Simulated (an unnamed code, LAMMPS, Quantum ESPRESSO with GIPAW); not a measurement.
# NMR parameters of a model of borosilicate glass, Si3B2Li10O14, part 2 of 3

LAMMPS, the unnamed code and Quantum ESPRESSO with GIPAW; PBE.

So far: A classical quench; Relaxation by DFT.

## 3. Field gradients

Quadrupolar couplings follow from the ground-state density, with its shape near the nuclei restored by PAW, so they come from a single point.

This step: DFT, PBE, plane waves, default PAW files, scalar-relativistic, field gradients, on the relaxed atoms.

input.yaml

```yaml
crystal:
  lattice:
    - [6.66137377, 0.0, 0.0]
    - [0.0, 6.66137377, 0.0]
    - [0.0, 0.0, 6.66137377]
  atoms:
    - { symbol: Si, position: [0.07450227, 0.34007479, 0.30673893] }
    - { symbol: Si, position: [0.38260619, 0.56886549, -0.00562765] }
[... 21 atom lines left out ...]
    - { symbol: O, position: [0.85230539, 0.81416246, 0.85145147] }
    - { symbol: O, position: [0.19395699, 0.1444681, 0.40580163] }
    - { symbol: O, position: [0.70761536, 0.85811563, 0.45877862] }
    - { symbol: O, position: [0.60383371, 0.45888735, 0.01163036] }
    - { symbol: O, position: [0.22248628, 0.48041948, 0.15996154] }
    - { symbol: O, position: [0.87873713, 0.27395783, 0.17204711] }
  symmetry: { detect: false }
kpoints:
  mp_grid: { grid: [2, 2, 2] }
scf:
  occupations: { method: fixed }
hamiltonian:
  xc: pbe
  pseudopotentials: { kind: paw, frozen_core: stored }
output:
  forces: true
  stress: true
  efg: { quadrupole_moments_barn: { B: 0.04059, Li: -0.0401, O: -0.02558 } }
```

Command:

```bash
dft run input.yaml --threads 2 --pin off --max-ram 5120MiB --backend cpu --events-out ev --progress --plain --runs-dir out
```

The log of the run:

```text
[... set-up, SCF cycles and energies left out ...]
--- PAW observables at the nuclei: V_zz in 10²¹ V/m², potentials from the cell's mean, atoms counted from 1 ---
  atom   1  Si V_zz =    +2.469023   η = 0.1853   by run symmetry: not_imposed
            electrostatic potential = -1354.615339 V   contact ρ = none
  atom   2  Si V_zz =    -1.793251   η = 0.9580   by run symmetry: not_imposed
            electrostatic potential = -1354.687604 V   contact ρ = none
  atom   3  Si V_zz =    +3.360081   η = 0.6111   by run symmetry: not_imposed
            electrostatic potential = -1355.604496 V   contact ρ = none
  atom   4  B  V_zz =    -0.881820   η = 0.2298   by run symmetry: not_imposed   C_q = -0.8655 MHz
            electrostatic potential = -319.112998 V   contact ρ = none
  atom   5  B  V_zz =    -1.196680   η = 0.9193   by run symmetry: not_imposed   C_q = -1.1745 MHz
            electrostatic potential = -319.026243 V   contact ρ = none
  atom   6  Li V_zz =    +0.323384   η = 0.9546   by run symmetry: not_imposed   C_q = -0.3136 MHz
            electrostatic potential = -166.469975 V   contact ρ = none
  atom   7  Li V_zz =    -0.457915   η = 0.9675   by run symmetry: not_imposed   C_q = +0.4440 MHz
            electrostatic potential = -167.207251 V   contact ρ = none
  atom   8  Li V_zz =    -0.153040   η = 0.5579   by run symmetry: not_imposed   C_q = +0.1484 MHz
            electrostatic potential = -166.932982 V   contact ρ = none
  atom   9  Li V_zz =    +0.183164   η = 0.4423   by run symmetry: not_imposed   C_q = -0.1776 MHz
            electrostatic potential = -168.034305 V   contact ρ = none
  atom  10  Li V_zz =    +0.373217   η = 0.5693   by run symmetry: not_imposed   C_q = -0.3619 MHz
            electrostatic potential = -166.984970 V   contact ρ = none
  atom  11  Li V_zz =    +0.531827   η = 0.2415   by run symmetry: not_imposed   C_q = -0.5157 MHz
            electrostatic potential = -167.911476 V   contact ρ = none
  atom  12  Li V_zz =    +0.304657   η = 0.7835   by run symmetry: not_imposed   C_q = -0.2954 MHz
            electrostatic potential = -166.098118 V   contact ρ = none
  atom  13  Li V_zz =    -0.278504   η = 0.7047   by run symmetry: not_imposed   C_q = +0.2700 MHz
            electrostatic potential = -166.746396 V   contact ρ = none
  atom  14  Li V_zz =    +0.117289   η = 0.7454   by run symmetry: not_imposed   C_q = -0.1137 MHz
            electrostatic potential = -167.383242 V   contact ρ = none
  atom  15  Li V_zz =    -0.400344   η = 0.7521   by run symmetry: not_imposed   C_q = +0.3882 MHz
            electrostatic potential = -166.613308 V   contact ρ = none
  atom  16  O  V_zz =    +8.757251   η = 0.3460   by run symmetry: not_imposed   C_q = -5.4165 MHz
            electrostatic potential = -618.764146 V   contact ρ = none
  atom  17  O  V_zz =   +11.453618   η = 0.1999   by run symmetry: not_imposed   C_q = -7.0843 MHz
            electrostatic potential = -619.150848 V   contact ρ = none
  atom  18  O  V_zz =    +7.716065   η = 0.5576   by run symmetry: not_imposed   C_q = -4.7726 MHz
            electrostatic potential = -618.610048 V   contact ρ = none
  atom  19  O  V_zz =    +6.660555   η = 0.3402   by run symmetry: not_imposed   C_q = -4.1197 MHz
            electrostatic potential = -619.936720 V   contact ρ = none
  atom  20  O  V_zz =    +5.660440   η = 0.2821   by run symmetry: not_imposed   C_q = -3.5011 MHz
            electrostatic potential = -619.605312 V   contact ρ = none
  atom  21  O  V_zz =    +3.950777   η = 0.2192   by run symmetry: not_imposed   C_q = -2.4436 MHz
            electrostatic potential = -619.250744 V   contact ρ = none
  atom  22  O  V_zz =    +8.611772   η = 0.4011   by run symmetry: not_imposed   C_q = -5.3266 MHz
            electrostatic potential = -620.064938 V   contact ρ = none
  atom  23  O  V_zz =    +5.460998   η = 0.3615   by run symmetry: not_imposed   C_q = -3.3777 MHz
            electrostatic potential = -620.109025 V   contact ρ = none
  atom  24  O  V_zz =    +4.551460   η = 0.7045   by run symmetry: not_imposed   C_q = -2.8152 MHz
            electrostatic potential = -619.771953 V   contact ρ = none
  atom  25  O  V_zz =    +6.736145   η = 0.4897   by run symmetry: not_imposed   C_q = -4.1665 MHz
            electrostatic potential = -619.132057 V   contact ρ = none
  atom  26  O  V_zz =    +5.236347   η = 0.1993   by run symmetry: not_imposed   C_q = -3.2388 MHz
            electrostatic potential = -619.575575 V   contact ρ = none
  atom  27  O  V_zz =    +8.386201   η = 0.5789   by run symmetry: not_imposed   C_q = -5.1870 MHz
            electrostatic potential = -618.910600 V   contact ρ = none
  atom  28  O  V_zz =   +10.307030   η = 0.1125   by run symmetry: not_imposed   C_q = -6.3751 MHz
            electrostatic potential = -618.615854 V   contact ρ = none
  atom  29  O  V_zz =    +9.962032   η = 0.4714   by run symmetry: not_imposed   C_q = -6.1617 MHz
            electrostatic potential = -618.874018 V   contact ρ = none
```

Elapsed: 9.7 s, on 2 threads of Intel Xeon at 2.30GHz, shared host; peak memory 0.73 GiB; 13 s of CPU time.

The largest coupling is 7.1 MHz, on O17 (bridging B-O-B).

## 4. Ground state in pw.x

The magnetic response is built on the occupied wave functions of its own program, converged tightly since errors pass straight into the currents. One k-point at (¼, ¼, ¼) stands for the zone, which converges faster than Γ at the same cost.

A patched development version of Quantum ESPRESSO. The PAW files were made with ld1.x from the pslibrary 1.0.0 recipes, with GIPAW reconstruction switched on.

scf.in

```
&control
  calculation = 'scf'
  prefix = 'x'
  outdir = './tmp/'
  pseudo_dir = './'
/
&system
  ibrav = 0
  nat = 29
  ntyp = 4
  ecutwfc = 50
  ecutrho = 330
  nbnd = 66
  nosym = .true.
/
&electrons
  conv_thr = 1.0d-09
  mixing_beta = 0.7
  electron_maxstep = 100
/
ATOMIC_SPECIES
  Si 28.085 Si.pbe-n-kjpaw_psl.1.0.0-gipaw.UPF
  B 10.810 B.pbe-n-kjpaw_psl.1.0.0-gipaw.UPF
  Li 6.940 Li.pbe-sl-kjpaw_psl.1.0.0-gipaw.UPF
  O 15.999 O.pbe-n-kjpaw_psl.1.0.0-gipaw.UPF
CELL_PARAMETERS angstrom
  6.66137377 -0.00000000 -0.00000000
  -0.00000000 6.66137377 0.00000000
  -0.00000000 0.00000000 6.66137377
ATOMIC_POSITIONS crystal
  Si 0.07450227 0.34007479 0.30673893
  Si 0.38260619 0.56886549 -0.00562765
  Si 0.74384632 0.95421171 0.68149069
  B 0.65178072 0.31463195 0.17741414
  B 0.42189790 0.02755876 0.96208169
  Li 0.19106465 0.94748673 0.19405069
  Li 1.02730502 0.63154415 0.74297929
  Li 0.68234057 0.85632320 0.16195442
  Li 0.94656937 0.09881105 0.95499006
  Li 0.11495379 0.30262032 0.69721339
  Li 0.76863109 0.58446171 0.44086055
  Li 0.22569183 0.98817397 0.66766355
  Li 0.62788835 0.32373176 0.74697006
  Li 0.48850928 0.11648442 0.39887376
  Li 0.36383356 0.53031777 0.47787203
  O 0.40954662 0.80592797 0.06245617
  O 0.56092316 0.11424738 0.11499161
  O 0.50642723 0.01913623 0.75330081
  O 0.22192078 0.09420979 0.94160400
  O 0.03013125 0.50217258 0.48523620
  O 0.30338836 0.54463073 0.76570337
  O 0.58721521 0.38251185 0.37284874
  O 0.85958062 0.17046584 0.69745976
  O 0.85230539 0.81416246 0.85145147
  O 0.19395699 0.14446810 0.40580163
  O 0.70761536 0.85811563 0.45877862
  O 0.60383371 0.45888735 0.01163036
  O 0.22248628 0.48041948 0.15996154
  O 0.87873713 0.27395783 0.17204711
K_POINTS crystal
  1
  0.25 0.25 0.25 1
```

Command:

```bash
mpirun -np 4 pw.x -in scf.in > scf.out
```

The log of the run:

```text
WARNING: with nosym the typed k points are used as they stand, and they do not fill a uniform mesh. If they are an irreducible set, use K_POINTS automatic, or type the whole mesh

     bravais-lattice index     =            0
     lattice parameter (alat)  =      12.5882  a.u.
     unit-cell volume          =    1994.7479 (a.u.)^3
     number of atoms/cell      =           29
     number of atomic types    =            4
     number of electrons       =       132.00
     number of Kohn-Sham states=           66
     kinetic-energy cutoff     =      50.0000  Ry
     charge density cutoff     =     330.0000  Ry
     scf convergence threshold =      1.0E-09
     mixing beta               =       0.7000
     number of iterations used =            8  plain     mixing
     Exchange-correlation= SLA-PW-PBX-PBC
                           (   1   4   3   4   0   0   0)
[...]
Si                4.00    28.08500     Si( 1.00)
     B                 3.00    10.81000     B ( 1.00)
     Li                3.00     6.94000     Li( 1.00)
     O                 6.00    15.99900     O ( 1.00)

     No symmetry found
[...]
number of k points=     1
[...]
Dense  grid:   201781 G-vectors     FFT dimensions: (  75,  75,  75)

     Smooth grid:    95193 G-vectors     FFT dimensions: (  60,  60,  60)

     Check: negative core charge=   -0.000004

     Initial potential from superposition of free atoms

     starting charge     131.9517, renormalised to     132.0000
     Starting wfcs are  126 randomized atomic wfcs

     Self-consistent Calculation

     iteration #  1     ecut=    50.00 Ry     beta= 0.70
     Davidson diagonalization with overlap
     ethr =  1.00E-02,  avg # of iterations =  2.0

     total energy              =    -895.59683414 Ry
     estimated scf accuracy    <       6.53191123 Ry

     iteration #  2     ecut=    50.00 Ry     beta= 0.70
     Davidson diagonalization with overlap
     ethr =  4.95E-03,  avg # of iterations =  5.0

     total energy              =    -898.73848205 Ry
     estimated scf accuracy    <       4.78745517 Ry

     iteration #  3     ecut=    50.00 Ry     beta= 0.70
     Davidson diagonalization with overlap
     ethr =  3.63E-03,  avg # of iterations =  2.0

     total energy              =    -898.47034265 Ry
     estimated scf accuracy    <       1.01987360 Ry

     iteration #  4     ecut=    50.00 Ry     beta= 0.70
     Davidson diagonalization with overlap
     ethr =  7.73E-04,  avg # of iterations =  6.0

     total energy              =    -899.70845318 Ry
     estimated scf accuracy    <       1.14394995 Ry

     iteration #  5     ecut=    50.00 Ry     beta= 0.70
     Davidson diagonalization with overlap
     ethr =  7.73E-04,  avg # of iterations =  1.0

     total energy              =    -899.33205853 Ry
     estimated scf accuracy    <       0.70473745 Ry

     iteration #  6     ecut=    50.00 Ry     beta= 0.70
     Davidson diagonalization with overlap
     ethr =  5.34E-04,  avg # of iterations =  6.0

     total energy              =    -899.59794148 Ry
     estimated scf accuracy    <       0.07506260 Ry

[...]
total energy              =    -899.65363721 Ry
[...]
iteration # 26     ecut=    50.00 Ry     beta= 0.70
     Davidson diagonalization with overlap
     ethr =  2.82E-11,  avg # of iterations =  2.0

     total energy              =    -899.65363721 Ry
     estimated scf accuracy    <       0.00000002 Ry

     iteration # 27     ecut=    50.00 Ry     beta= 0.70
     Davidson diagonalization with overlap
     ethr =  1.52E-11,  avg # of iterations =  6.0

     total energy              =    -899.65363721 Ry
     estimated scf accuracy    <          2.8E-09 Ry

     iteration # 28     ecut=    50.00 Ry     beta= 0.70
     Davidson diagonalization with overlap
     ethr =  2.15E-12,  avg # of iterations = 11.0

     End of self-consistent calculation
     [one-electron energies left out]

!    total energy              =    -899.65363722 Ry
     total all-electron energy =     -4100.026435 Ry
     estimated scf accuracy    <          5.0E-10 Ry

     The total energy is the sum of the following terms:
     one-electron contribution =    -337.69104774 Ry
     hartree contribution      =     224.46096137 Ry
     xc contribution           =    -167.79854045 Ry
     ewald contribution        =    -368.28951020 Ry
     one-center paw contrib.   =    -250.33550020 Ry

     convergence has been achieved in  28 iterations
[...]
JOB DONE.
```

## 5. Magnetic response

Linear response to a magnetic field of long wavelength gives the induced current, and from it the shielding tensor of every atom at once.

nmr.in

```
&inputgipaw
  job = 'nmr'
  prefix = 'x'
  tmp_dir = './tmp/'
  restart_mode = 'from_scratch'
  verbosity = 'low'
  q_gipaw = 0.01
  spline_ps = .true.
  conv_threshold = 1.0d-12
  use_nmr_macroscopic_shape = .false.
  pawproj(1) = .true.
  pawproj(2) = .true.
  pawproj(3) = .true.
  pawproj(4) = .true.
/
```

Command:

```bash
mpirun -np 4 gipaw.x -in nmr.in > nmr.out
```

The log of the run:

```text
[banner, memory and clock lines left out]
[a note of our patched build left out]

     Parallelizing q-star over 1 images

     IMPORTANT: XC functional enforced from input :
     Exchange-correlation= PBE
                           (   1   4   3   4   0   0   0)
     Any further DFT definition will be discarded
     Please, verify this is what you really want

     Check: negative core charge=   -0.000004
[...]
alpha_pv=     88.5387 eV

     spline_ps is .false., expect some extrapolation errors

     q-space interpolation up to    60.00 Rydberg

     GIPAW job: nmr
     NMR macroscopic correction: no
[...]
Computing the magnetic susceptibility     isolve=0    ethr=  0.1000E-11
     Starting from scratch
     k-point #    1 of     1      pool #  1

     End of magnetic susceptibility calculation

     f-sum rule (1st term):
          -114.2028          0.2892          0.2069
             0.2793       -114.0977          0.1512
             0.2040          0.1580       -114.3412

     f-sum rule (2nd term):
            -2.0358         -0.0421          0.0088
            -0.0423         -2.0753          0.0445
             0.0089          0.0448         -2.0393

     f-sum rule (should be  -116.1846):
          -116.2386          0.2471          0.2157
             0.2370       -116.1730          0.1957
             0.2129          0.2028       -116.3806

[... susceptibilities left out ...]
     Contributions to the NMR chemical shifts: -------------------------------

     Macroscopic shape contribution in ppm:                    0.00
             0.0000          0.0000          0.0000
             0.0000          0.0000          0.0000
             0.0000          0.0000          0.0000

     Core contribution in ppm:

     Atom  1  Si  pos: (  0.074502  0.340075  0.306739)  core sigma:         837.79
     Atom  2  Si  pos: (  0.382606  0.568865 -0.005628)  core sigma:         837.79
     Atom  3  Si  pos: (  0.743846  0.954212  0.681491)  core sigma:         837.79
     Atom  4  B   pos: (  0.651781  0.314632  0.177414)  core sigma:         165.26
     Atom  5  B   pos: (  0.421898  0.027559  0.962082)  core sigma:         165.26
     Atom  6  Li  pos: (  0.191065  0.947487  0.194051)  core sigma:           0.00
     Atom  7  Li  pos: (  1.027305  0.631544  0.742979)  core sigma:           0.00
     Atom  8  Li  pos: (  0.682341  0.856323  0.161954)  core sigma:           0.00
     Atom  9  Li  pos: (  0.946569  0.098811  0.954990)  core sigma:           0.00
     Atom 10  Li  pos: (  0.114954  0.302620  0.697213)  core sigma:           0.00
[...]
Atom 15  Li  pos: (  0.363834  0.530318  0.477872)  core sigma:           0.00
     Atom 16  O   pos: (  0.409547  0.805928  0.062456)  core sigma:         271.07
     Atom 17  O   pos: (  0.560923  0.114247  0.114992)  core sigma:         271.07
     Atom 18  O   pos: (  0.506427  0.019136  0.753301)  core sigma:         271.07
     Atom 19  O   pos: (  0.221921  0.094210  0.941604)  core sigma:         271.07
     Atom 20  O   pos: (  0.030131  0.502173  0.485236)  core sigma:         271.07
[...]
Atom 29  O   pos: (  0.878737  0.273958  0.172047)  core sigma:         271.07

     Bare contribution in ppm:

     Atom  1  Si  pos: (  0.074502  0.340075  0.306739)  bare sigma:         -26.67
[...]
Atom  2  Si  pos: (  0.382606  0.568865 -0.005628)  bare sigma:         -26.69
[...]
Atom  3  Si  pos: (  0.743846  0.954212  0.681491)  bare sigma:         -27.85
[...]
Atom  4  B   pos: (  0.651781  0.314632  0.177414)  bare sigma:         -45.51
[...]
Atom  5  B   pos: (  0.421898  0.027559  0.962082)  bare sigma:         -46.94
[...]
Atom  6  Li  pos: (  0.191065  0.947487  0.194051)  bare sigma:          12.30
[...]
Atom  5  B   pos: (  0.421898  0.027559  0.962082)  Total sigma:          85.40
[...]
B       5    anisotropy:     25.94    eta:    0.4308
[...]
Atom  6  Li  pos: (  0.191065  0.947487  0.194051)  Total sigma:          80.08
[...]
Li      6    anisotropy:     10.13    eta:    0.3944
[...]
Atom  7  Li  pos: (  1.027305  0.631544  0.742979)  Total sigma:          79.61
[...]
Li      7    anisotropy:     17.32    eta:    0.5916
[...]
Atom  8  Li  pos: (  0.682341  0.856323  0.161954)  Total sigma:          81.27
[...]
Li      8    anisotropy:      6.75    eta:    0.5240
[...]
Atom  9  Li  pos: (  0.946569  0.098811  0.954990)  Total sigma:          79.19
[...]
Li      9    anisotropy:     -9.02    eta:    0.4120
[...]
Atom 10  Li  pos: (  0.114954  0.302620  0.697213)  Total sigma:          80.53
[...]
Li     10    anisotropy:     -7.38    eta:    0.6590
[...]
Atom 11  Li  pos: (  0.768631  0.584462  0.440861)  Total sigma:          78.90
[...]
Li     11    anisotropy:    -14.25    eta:    0.4280
[...]
Atom 12  Li  pos: (  0.225692  0.988174  0.667664)  Total sigma:          80.62
[...]
Li     12    anisotropy:      8.85    eta:    0.3946
[...]
Atom 13  Li  pos: (  0.627888  0.323732  0.746970)  Total sigma:          80.84
[...]
Li     13    anisotropy:     10.44    eta:    0.4873
[...]
Atom 14  Li  pos: (  0.488509  0.116484  0.398874)  Total sigma:          80.32
[...]
Li     14    anisotropy:     -4.45    eta:    0.3521
[...]
Atom 15  Li  pos: (  0.363834  0.530318  0.477872)  Total sigma:          81.00
[...]
Li     15    anisotropy:     10.86    eta:    0.5610
[...]
Atom 16  O   pos: (  0.409547  0.805928  0.062456)  Total sigma:         170.09
[...]
O      16    anisotropy:     89.04    eta:    0.3367
[...]
Atom 17  O   pos: (  0.560923  0.114247  0.114992)  Total sigma:         196.67
[...]
O      17    anisotropy:     31.81    eta:    0.8672
[...]
Atom 18  O   pos: (  0.506427  0.019136  0.753301)  Total sigma:         162.16
[...]
O      18    anisotropy:     85.04    eta:    0.7207
[...]
Atom 19  O   pos: (  0.221921  0.094210  0.941604)  Total sigma:         180.37
[...]
O      19    anisotropy:    -81.25    eta:    0.3333
[...]
Atom 20  O   pos: (  0.030131  0.502173  0.485236)  Total sigma:         178.24
[...]
O      20    anisotropy:    -71.18    eta:    0.8201
[...]
Atom 21  O   pos: (  0.303388  0.544631  0.765703)  Total sigma:         200.46
[...]
O      21    anisotropy:     55.40    eta:    0.4061
[...]
Atom 22  O   pos: (  0.587215  0.382512  0.372849)  Total sigma:         198.81
[...]
O      22    anisotropy:    -52.41    eta:    0.3610
[...]
Atom 23  O   pos: (  0.859581  0.170466  0.697460)  Total sigma:         154.79
[...]
O      23    anisotropy:    -56.42    eta:    0.7045
[...]
Atom 24  O   pos: (  0.852305  0.814162  0.851451)  Total sigma:         178.33
[...]
O      24    anisotropy:    -81.08    eta:    0.9667
[...]
Atom 25  O   pos: (  0.193957  0.144468  0.405802)  Total sigma:         194.25
[...]
O      25    anisotropy:     37.49    eta:    0.5550
[...]
Atom 26  O   pos: (  0.707615  0.858116  0.458779)  Total sigma:         193.69
[...]
O      26    anisotropy:     55.07    eta:    0.8856
[...]
Atom 27  O   pos: (  0.603834  0.458887  0.011630)  Total sigma:         171.38
[...]
O      27    anisotropy:     53.45    eta:    0.6194
[...]
Atom 28  O   pos: (  0.222486  0.480419  0.159962)  Total sigma:         170.33
[...]
O      28    anisotropy:     94.47    eta:    0.4278
[...]
Atom 29  O   pos: (  0.878737  0.273958  0.172047)  Total sigma:         184.97
[...]
O      29    anisotropy:     75.27    eta:    0.5262
[...]
```

This build of gipaw.x prints that it isn't audited and that its numbers are no references by themselves.

The f-sum rule, a check on cutoff and mesh, is missed by at most 0.20 electrons on its diagonal, or 0.007 an atom. Its off-diagonal terms don't vanish on a single k-point.

(Part 2 of 3 ends here.)

[Banner, clock, file and message-heading lines were taken out of the pw.x and gipaw.x logs.]

[Logs are printed without paths, hosts, clocks, repeated set-up lines and the standing remarks that a program may print on its own settings, such as how far it seeks lower states.]

[Hosts, paths, dates, database ids (printed as entryN), source tags and the programs' standing remarks are cut or masked in the printed files.]

[Where a shifted k mesh is named, it is that of the shielding runs; field gradients and relaxations by the unnamed code can have run on the unshifted mesh.]

[This study's Quantum ESPRESSO runs used a patched development version (8.0dev).]
